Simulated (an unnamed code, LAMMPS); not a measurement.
# Glassy 78SiO2-6Li2O-6CaO-6SrO-3SnO2 (mol %) (92 atoms) in motion, part 2 of 3

How do the atoms of glassy 78SiO2-6Li2O-6CaO-6SrO-3SnO2 (mol %) (92 atoms) move, and what local order do they keep?

unnamed code; Kohn-Sham DFT, PBE, PAW (set soft_2), plane waves.

The cell: 25 Si, 4 Li, 2 Ca, 2 Sr, 1 Sn and 58 O. The quench rate of 10 K/ps far exceeds what a furnace or splat quench reaches. The network of bonds at the start is that of the classical potential that made the cell. Only the Γ point is sampled, in a cell whose shortest periodic width is 11 Å.

So far. Step 3 (Single point at the start): The r.m.s. force component of 1.4 eV/Å sets the starting point.

## 4. Dynamics at 900 K

A Nosé–Hoover thermostat steers the temperature while disturbing the dynamics little. The time step is 1.0 fs.

Input file input.yaml:

```yaml
crystal:
  lattice:
    - [10.78874, 0.0, 0.0]
    - [0.0, 10.78874, 0.0]
    - [0.0, 0.0, 10.78874]
  atoms:
    [... the 92 atom lines of step 3 ...]
kpoints:
  mp_grid: { grid: [1, 1, 1] }
hamiltonian:
  xc: pbe
scf:
  occupations: { method: gaussian, width: 0.05 }
output:
  forces: true
md:
  timestep: 1.0
  n_steps: 314
  ensemble: nvt_nose_hoover
  temperature: 900
  initial_velocities: maxwell_boltzmann
  seed: 584
```

Launch:

```sh
dft run input.yaml --threads 4 --pin off --max-ram 8192MiB --backend cpu --events-out ev --progress --plain --runs-dir out
```

Numbers of over 12 decimals in the logs are rounded to 6 here.

What it wrote:

```text
Warning: md: disabling space-group detection — thermal motion breaks the input geometry's symmetry, so no spatial operation reduces the k-mesh or symmetrises the density; time reversal is kept, so that k and −k are solved as one point where they differ and the mesh holds both, and exact exchange and, on two spinor components, a DFT+U term hold to it where the run has them: [...]
[...]
Crystal: 92 atoms, lattice volume = 1255.776 Å³
Basis set: ecut = 420 eV, 24573 PW (Γ), exchange–correlation on 150×150×150 points (8 copies of the dense FFT grid, shifted against one another)
Bands: 349, of which v1, the nominal top of the filled ones, is band 257 counted from 1 (256 counted from 0)
Symmetry: 1 space group operations
k-points: 1
[...]
SCF iter   1: F=—  HF=-66465.253507 eV  |F-HF|=—  |Δ(HF+E_count)|=         —  Δρ=2.35e-3  dr2=1.21e-1  ethr=1.77e-3  ⟨swp⟩=7.0  Hψ=1809  notcnv=0  defer=74
[...]
SCF iter   9: F=-66465.240236 eV  HF=-66465.240236 eV  |F-HF|=5.53e-10  |Δ(HF+E_count)|=   1.46e-7  Δρ=2.43e-6  dr2=7.18e-8  ethr=1.79e-11  ⟨swp⟩=3.0  Hψ=1258  notcnv=0
SCF 1 converged in 9 iterations: F = -66465.240236 eV  dr2 = 7.18e-8
[...]
md step     0: t =     0.00 fs  T =   900.0 K  F+E_penalty+E_count = -66465.24023579 eV  E_kin = 10.586394 eV  conserved = -66454.65384188 eV  (9 SCF iters)
[... from here on, the SCF cycles and remarks between the steps are left out ...]
md step     1: t =     1.00 fs  T =   888.2 K  F+E_penalty+E_count = -66465.10107519 eV  E_kin = 10.447298 eV  conserved = -66454.65378072 eV  (9 SCF iters)
md step     2: t =     2.00 fs  T =   872.3 K  F+E_penalty+E_count = -66464.91373327 eV  E_kin = 10.260978 eV  conserved = -66454.65279039 eV  (9 SCF iters)
md step     3: t =     3.00 fs  T =   853.8 K  F+E_penalty+E_count = -66464.69400716 eV  E_kin = 10.043088 eV  conserved = -66454.65104877 eV  (9 SCF iters)
md step     4: t =     4.00 fs  T =   834.9 K  F+E_penalty+E_count = -66464.46919955 eV  E_kin = 9.820595 eV  conserved = -66454.64892786 eV  (9 SCF iters)
md step     5: t =     5.00 fs  T =   818.4 K  F+E_penalty+E_count = -66464.27237765 eV  E_kin = 9.626155 eV  conserved = -66454.64687619 eV  (5 SCF iters)
md step     6: t =     6.00 fs  T =   806.9 K  F+E_penalty+E_count = -66464.13538312 eV  E_kin = 9.491231 eV  conserved = -66454.64530245 eV  (4 SCF iters)
md step     7: t =     7.00 fs  T =   802.5 K  F+E_penalty+E_count = -66464.08238970 eV  E_kin = 9.439724 eV  conserved = -66454.64450206 eV  (4 SCF iters)
md step     8: t =     8.00 fs  T =   806.2 K  F+E_penalty+E_count = -66464.12520032 eV  E_kin = 9.483300 eV  conserved = -66454.64462710 eV  (3 SCF iters)
md step     9: t =     9.00 fs  T =   817.8 K  F+E_penalty+E_count = -66464.26088527 eV  E_kin = 9.619050 eV  conserved = -66454.64565795 eV  (3 SCF iters)
md step    10: t =    10.00 fs  T =   835.7 K  F+E_penalty+E_count = -66464.47204589 eV  E_kin = 9.829757 eV  conserved = -66454.64740510 eV  (9 SCF iters)
md step    11: t =    11.00 fs  T =   857.5 K  F+E_penalty+E_count = -66464.72974824 eV  E_kin = 10.086790 eV  conserved = -66454.64954098 eV  (4 SCF iters)
md step    12: t =    12.00 fs  T =   880.3 K  F+E_penalty+E_count = -66464.99868329 eV  E_kin = 10.355196 eV  conserved = -66454.65167342 eV  (4 SCF iters)
md step    13: t =    13.00 fs  T =   901.1 K  F+E_penalty+E_count = -66465.24337370 eV  E_kin = 10.599812 eV  conserved = -66454.65343967 eV  (4 SCF iters)
md step    14: t =    14.00 fs  T =   917.4 K  F+E_penalty+E_count = -66465.43384998 eV  E_kin = 10.790852 eV  conserved = -66454.65460451 eV  (4 SCF iters)
md step    15: t =    15.00 fs  T =   927.3 K  F+E_penalty+E_count = -66465.54939256 eV  E_kin = 10.907606 eV  conserved = -66454.65510790 eV  (4 SCF iters)
md step    16: t =    16.00 fs  T =   930.0 K  F+E_penalty+E_count = -66465.57973848 eV  E_kin = 10.939701 eV  conserved = -66454.65502400 eV  (4 SCF iters)
md step    17: t =    17.00 fs  T =   925.5 K  F+E_penalty+E_count = -66465.52411083 eV  E_kin = 10.886199 eV  conserved = -66454.65449450 eV  (3 SCF iters)
md step    18: t =    18.00 fs  T =   914.2 K  F+E_penalty+E_count = -66465.38911756 eV  E_kin = 10.753565 eV  conserved = -66454.65366084 eV  (4 SCF iters)
md step    19: t =    19.00 fs  T =   897.2 K  F+E_penalty+E_count = -66465.18666120 eV  E_kin = 10.553626 eV  conserved = -66454.65261572 eV  (4 SCF iters)
md step    20: t =    20.00 fs  T =   875.8 K  F+E_penalty+E_count = -66464.93251255 eV  E_kin = 10.302145 eV  conserved = -66454.65140038 eV  (9 SCF iters)
md step    21: t =    21.00 fs  T =   851.7 K  F+E_penalty+E_count = -66464.64552935 eV  E_kin = 10.017990 eV  conserved = -66454.65004471 eV  (4 SCF iters)
md step    22: t =    22.00 fs  T =   826.6 K  F+E_penalty+E_count = -66464.34704922 eV  E_kin = 9.722491 eV  conserved = -66454.64860297 eV  (4 SCF iters)
md step    23: t =    23.00 fs  T =   802.4 K  F+E_penalty+E_count = -66464.05996788 eV  E_kin = 9.438507 eV  conserved = -66454.64716043 eV  (4 SCF iters)
[...]
md step   307: t =   307.00 fs  T =   936.3 K  F+E_penalty+E_count = -66462.84725281 eV  E_kin = 11.013430 eV  conserved = -66454.64854871 eV  (4 SCF iters)
md step   308: t =   308.00 fs  T =   934.6 K  F+E_penalty+E_count = -66462.82874832 eV  E_kin = 10.993023 eV  conserved = -66454.64865789 eV  (4 SCF iters)
md step   309: t =   309.00 fs  T =   929.0 K  F+E_penalty+E_count = -66462.76417596 eV  E_kin = 10.927578 eV  conserved = -66454.64766984 eV  (4 SCF iters)
md step   310: t =   310.00 fs  T =   920.8 K  F+E_penalty+E_count = -66462.66765604 eV  E_kin = 10.830789 eV  conserved = -66454.64603305 eV  (9 SCF iters)
md step   311: t =   311.00 fs  T =   911.9 K  F+E_penalty+E_count = -66462.56320566 eV  E_kin = 10.726104 eV  conserved = -66454.64433832 eV  (4 SCF iters)
md step   312: t =   312.00 fs  T =   904.4 K  F+E_penalty+E_count = -66462.47599632 eV  E_kin = 10.638225 eV  conserved = -66454.64307806 eV  (4 SCF iters)
md step   313: t =   313.00 fs  T =   899.9 K  F+E_penalty+E_count = -66462.42488285 eV  E_kin = 10.585762 eV  conserved = -66454.64250757 eV  (4 SCF iters)
md step   314: t =   314.00 fs  T =   899.2 K  F+E_penalty+E_count = -66462.41839509 eV  E_kin = 10.577251 eV  conserved = -66454.64262458 eV  (9 SCF iters)
SCF converged after 9 iterations
Free energy (F): -66462.418395 eV
[...]
Internal energy: -66462.418395 eV  (E = F + TS)
E sigma→0 (E₀):  -66462.418395 eV
Fermi energy:    5.542021 eV
[...]
--- Forces (eV/Å), atoms counted from 1 ---
  atom   1  Si    -5.16534973    -0.03818875     1.52793429
  atom   2  Si     0.85741568    -0.65970541     2.53945514
  atom   3  Si    -0.77183750     0.07438361    -2.29081369
  atom   4  Si    -3.88593443    -3.13190571    -5.29543606
  atom   5  Si     1.94132642     3.34204293     0.60775402
  atom   6  Si     2.04695531    -0.29544679     0.03602591
  atom   7  Si     2.51636537    -0.61907221    -2.77166247
  atom   8  Si     0.04534359     0.18399640     2.13492785
  atom   9  Si     0.80980811    -2.81158095    -0.92732433
  atom  10  Si    -1.93344878     1.19534303     3.41927209
  atom  11  Si     2.83010313     4.87116798     3.08179240
  atom  12  Si    -2.09576234    -1.87011566     2.58737414
  atom  13  Si    -1.12517984    -3.58851938     0.65667892
  atom  14  Si     1.91813067    -0.05261370     0.14724975
[...]
atom  91  O     -1.01142735     1.63007528     0.67188177
  atom  92  O      1.42423221     0.77877392     1.26857973
  max |Σ_I F_I| component: 2.69e-5 eV/Å
--- MD trajectory: 314 steps, t = 0.0 → 314.0 fs ---
  final state: T = 899.2 K   F+E_penalty+E_count = -66462.41839509 eV   E_kin = 10.577251 eV
  conserved energy: peak-to-peak 1.658e-2 eV (1.803e-4 eV/atom) over 314.0 fs
```

Wall time 33 min (4 threads of Arm Neoverse V2, shared host); peak memory 1.7 GiB.

The program notes that it switched symmetry off.

The trajectory, sampled:

| time (fs) | T (K) | potential (meV/atom) | conserved (meV/atom) |
| --- | --- | --- | --- |
| 0.0 | 900 | 0.0 | 0.00 |
| 21.0 | 852 | 6.5 | 0.04 |
| 42.0 | 776 | 17.1 | 0.06 |
| 63.0 | 748 | 22.8 | 0.10 |
| 84.0 | 867 | 11.2 | 0.05 |
| 105.0 | 784 | 26.3 | 0.12 |
| 126.0 | 950 | 10.7 | 0.04 |
| 147.0 | 947 | 15.8 | 0.03 |
| 167.0 | 944 | 19.9 | 0.09 |
| 188.0 | 882 | 30.4 | 0.11 |
| 209.0 | 876 | 32.7 | 0.07 |
| 230.0 | 846 | 37.3 | 0.14 |
| 251.0 | 947 | 25.0 | 0.10 |
| 272.0 | 886 | 32.9 | 0.15 |
| 293.0 | 878 | 33.8 | 0.13 |
| 314.0 | 899 | 30.7 | 0.12 |

Mean square displacement from the first frame to the last: Si 0.079 Å², Li 0.25 Å², Ca 0.19 Å², Sr 0.92 Å², Sn 0.086 Å², O 0.14 Å².

The mean square displacement by time lag:

| time lag (fs) | Ca (Å²) | Li (Å²) | O (Å²) | Si (Å²) | Sn (Å²) | Sr (Å²) |
| --- | --- | --- | --- | --- | --- | --- |
| 1.0 | 4.9e-5 | 3.0e-4 | 1.3e-4 | 8.4e-5 | 1.1e-5 | 2.8e-5 |
| 7.0 | 0.00241 | 0.0142 | 0.00627 | 0.00385 | 5.1e-4 | 0.00139 |
| 14.0 | 0.00939 | 0.0529 | 0.0216 | 0.0129 | 0.00189 | 0.00554 |
| 20.0 | 0.0186 | 0.0984 | 0.0373 | 0.0212 | 0.00362 | 0.0112 |
| 27.0 | 0.0322 | 0.156 | 0.0555 | 0.0289 | 0.00610 | 0.0203 |
| 33.0 | 0.0457 | 0.201 | 0.0714 | 0.0343 | 0.00853 | 0.0300 |
| 40.0 | 0.0627 | 0.243 | 0.0906 | 0.0402 | 0.0116 | 0.0436 |
| 46.0 | 0.0778 | 0.268 | 0.106 | 0.0457 | 0.0144 | 0.0570 |
| 53.0 | 0.0949 | 0.283 | 0.121 | 0.0522 | 0.0178 | 0.0746 |
| 59.0 | 0.108 | 0.287 | 0.131 | 0.0579 | 0.0207 | 0.0912 |
| 66.0 | 0.122 | 0.284 | 0.142 | 0.0646 | 0.0241 | 0.112 |
| 72.0 | 0.131 | 0.278 | 0.153 | 0.0705 | 0.0270 | 0.131 |
| 79.0 | 0.140 | 0.270 | 0.167 | 0.0772 | 0.0304 | 0.155 |
| 85.0 | 0.144 | 0.266 | 0.178 | 0.0823 | 0.0331 | 0.176 |
| 92.0 | 0.147 | 0.263 | 0.190 | 0.0878 | 0.0360 | 0.202 |
| 98.0 | 0.148 | 0.264 | 0.199 | 0.0927 | 0.0382 | 0.225 |
| 105.0 | 0.147 | 0.267 | 0.209 | 0.0987 | 0.0404 | 0.252 |
| 111.0 | 0.145 | 0.272 | 0.217 | 0.104 | 0.0418 | 0.276 |
| 118.0 | 0.141 | 0.281 | 0.226 | 0.108 | 0.0428 | 0.305 |
| 124.0 | 0.137 | 0.289 | 0.232 | 0.112 | 0.0433 | 0.329 |
| 131.0 | 0.131 | 0.299 | 0.238 | 0.116 | 0.0435 | 0.357 |
| 137.0 | 0.126 | 0.306 | 0.243 | 0.119 | 0.0436 | 0.381 |
| 144.0 | 0.119 | 0.312 | 0.249 | 0.123 | 0.0439 | 0.408 |
| 150.0 | 0.112 | 0.315 | 0.254 | 0.126 | 0.0443 | 0.430 |
| 157.0 | 0.105 | 0.317 | 0.258 | 0.129 | 0.0450 | 0.456 |

Over the second half of 314 fs the temperature averages 924 K with swings of 39 K r.m.s. The conserved energy stays within 0.18 meV/atom, peak to peak. From first frame to last Sr has the largest mean square displacement, 0.92 Å² at the end; the farthest move is 1.34 Å. The run spans 0.31 ps, too short for its means to be equilibrium values.

## 5. Local order late in the run

The g(r) is a mean over the second half; what follows it is taken at the last frame.

Bonds before and after, by the cutoffs listed below:

| pair | bonds before | bonds after | mean before (Å) | mean after (Å) | spread before (Å) | spread after (Å) |
| --- | --- | --- | --- | --- | --- | --- |
| O-Si | 100 | 100 | 1.615 | 1.645 | 0.048 | 0.064 |
| O-Li | 19 | 20 | 2.162 | 2.174 | 0.180 | 0.275 |
| O-Sn | 5 | 5 | 2.012 | 2.066 | 0.025 | 0.174 |

Density 2.69 g/cm³, 13.65 Å³ an atom.

Mean of 14 frames. Pair distribution functions g(r), in bins of 0.2 Å:

| r (Å) | total | O-O | O-Si | O-Li | O-Ca | O-Sr | O-Sn |
| --- | --- | --- | --- | --- | --- | --- | --- |
| 1.40 | 0.03 | 0.00 | 0.09 | 0.00 | 0.00 | 0.00 | 0.00 |
| 1.60 | 3.54 | 0.00 | 10.30 | 0.29 | 0.00 | 0.00 | 0.00 |
| 1.80 | 0.93 | 0.00 | 2.35 | 1.96 | 0.00 | 0.00 | 0.90 |
| 2.00 | 0.28 | 0.00 | 0.05 | 2.87 | 0.51 | 0.00 | 6.42 |
| 2.20 | 0.21 | 0.01 | 0.01 | 1.67 | 2.48 | 0.36 | 2.48 |
| 2.40 | 0.51 | 0.67 | 0.00 | 1.56 | 2.40 | 2.45 | 0.43 |
| 2.60 | 1.50 | 3.31 | 0.02 | 0.96 | 1.37 | 1.60 | 0.00 |
| 2.80 | 1.30 | 2.67 | 0.06 | 0.84 | 1.03 | 1.34 | 0.00 |
| 3.00 | 0.81 | 0.81 | 0.25 | 0.40 | 0.34 | 0.78 | 0.00 |
| 3.20 | 0.90 | 0.76 | 0.55 | 0.78 | 0.47 | 0.87 | 0.72 |
| 3.40 | 0.87 | 0.70 | 0.97 | 1.10 | 0.74 | 0.95 | 0.58 |
| 3.60 | 0.94 | 0.72 | 1.27 | 1.00 | 0.73 | 1.02 | 0.65 |
| 3.80 | 1.02 | 0.65 | 1.47 | 1.52 | 0.59 | 1.09 | 1.16 |
| 4.00 | 1.10 | 0.65 | 1.75 | 1.34 | 0.75 | 0.90 | 1.48 |
| 4.20 | 1.16 | 0.70 | 1.83 | 1.42 | 1.17 | 0.74 | 1.59 |
| 4.40 | 1.01 | 0.84 | 1.11 | 1.33 | 1.52 | 1.05 | 1.04 |
| 4.60 | 1.02 | 1.20 | 0.73 | 1.07 | 1.52 | 1.00 | 1.21 |
| 4.80 | 1.04 | 1.39 | 0.63 | 0.73 | 1.16 | 1.15 | 0.75 |
| 5.00 | 1.06 | 1.38 | 0.71 | 0.75 | 1.11 | 1.44 | 0.76 |
| 5.20 | 1.04 | 1.27 | 0.78 | 0.84 | 0.89 | 1.00 | 0.92 |

Bonds by pair of elements; cutoffs follow the first minimum of g(r), held within bounds set by covalent radii, and pairs that aren't listed don't count as bonded (cutoffs were set anew for this text, so counts can differ from the run's own analysis):

| pair A-B | cutoff (Å) | bonds | mean length (Å) | spread (Å) | shortest (Å) | B about A | A about B |
| --- | --- | --- | --- | --- | --- | --- | --- |
| O-Si | 2.16 | 100 | 1.65 | 0.064 | 1.50 | 1.72 | 4 |
| O-Li | 2.58 | 20 | 2.17 | 0.275 | 1.56 | 0.345 | 5 |
| O-Ca | 2.83 | 9 | 2.37 | 0.151 | 2.06 | 0.155 | 4.5 |
| O-Sr | 3.05 | 13 | 2.73 | 0.225 | 2.38 | 0.224 | 6.5 |
| O-Sn | 2.73 | 5 | 2.07 | 0.174 | 1.95 | 0.086 | 5 |

The cutoffs for O-Ca and O-Sr fall short of the minimum of g(r), so counts run low and odd coordinations can be artefacts.

How many atoms have how many bonded neighbours:

| element | mean | 2 | 3 | 4 | 5 | 6 | 8 |
| --- | --- | --- | --- | --- | --- | --- | --- |
| Ca | 4.5 | 0 | 0 | 1 | 1 | 0 | 0 |
| Li | 5 | 0 | 0 | 1 | 2 | 1 | 0 |
| O | 2.53 | 30 | 25 | 3 | 0 | 0 | 0 |
| Si | 4 | 0 | 0 | 25 | 0 | 0 | 0 |
| Sn | 5 | 0 | 0 | 0 | 1 | 0 | 0 |
| Sr | 6.5 | 0 | 0 | 0 | 1 | 0 | 1 |

Bond angles (no mean is given where the spread exceeds 20°):

| angle | count | mean (°) | spread (°) |
| --- | --- | --- | --- |
| O-Si-O | 150 | 109 | 8.1 |
| Si-O-Si | 42 | 138 | 13.1 |
| O-Li-O | 41 | - | - |
| O-Sr-O | 38 | - | - |
| Li-O-Si | 30 | - | - |

Oxygen atoms by the number of network formers (Si, P, Ge, B, Al, As, Ga) bound to them:

| network formers bound to O | O atoms | per cent |
| --- | --- | --- |
| 0 | 0 | 0 |
| 1 | 16 | 27.6 |
| 2 | 42 | 72.4 |

Network units: each former by its oxygen neighbours and how many of them bridge to another former:

| former | O neighbours | bridging O | atoms |
| --- | --- | --- | --- |
| Si | 4 | 2 | 4 |
| Si | 4 | 3 | 8 |
| Si | 4 | 4 | 13 |

Bond length by coordination (bonds to H left out):

| element | coordination | atoms | mean bond length (Å) |
| --- | --- | --- | --- |
| Ca | 4 | 1 | 2.38 |
| Ca | 5 | 1 | 2.35 |
| Li | 4 | 1 | 2.16 |
| Li | 5 | 2 | 2.17 |
| Li | 6 | 1 | 2.19 |
| O | 2 | 30 | 1.67 |
| O | 3 | 25 | 2.02 |
| O | 4 | 3 | 1.94 |
| Sr | 5 | 1 | 2.65 |
| Sr | 8 | 1 | 2.78 |

Rings of the network by King's shortest-path rule, up to 12 atoms, one path for each pair of neighbours; H, halogens, alkali and alkaline-earth atoms are left out, and the last column divides by all other atoms, bonded or not:

| ring size (atoms) | rings | per network atom |
| --- | --- | --- |
| 8 | 2 | 0.024 |
| 10 | 9 | 0.107 |
| 12 | 10 | 0.119 |

The O-Si-O angle averages 109° with a spread of 8°. Counting bonds to Si alone, not to Sn, 72 % of the oxygens join two of these atoms and 28 % one. The commonest Si unit has 4 oxygens, 4 of them shared with other formers (13 of 25 atoms). Rings of 12 atoms are the most common (48 % of those counted); sizes run from 8 to 12, where the search stops.

(Part 2 of 3 ends here.)

[Logs are printed without paths, hosts, clocks, repeated set-up lines and the standing remarks that a program may print on its own settings, such as how far it seeks lower states.]

[Hosts, paths, dates, database ids (printed as entryN), source tags and the programs' standing remarks are cut or masked in the printed files.]
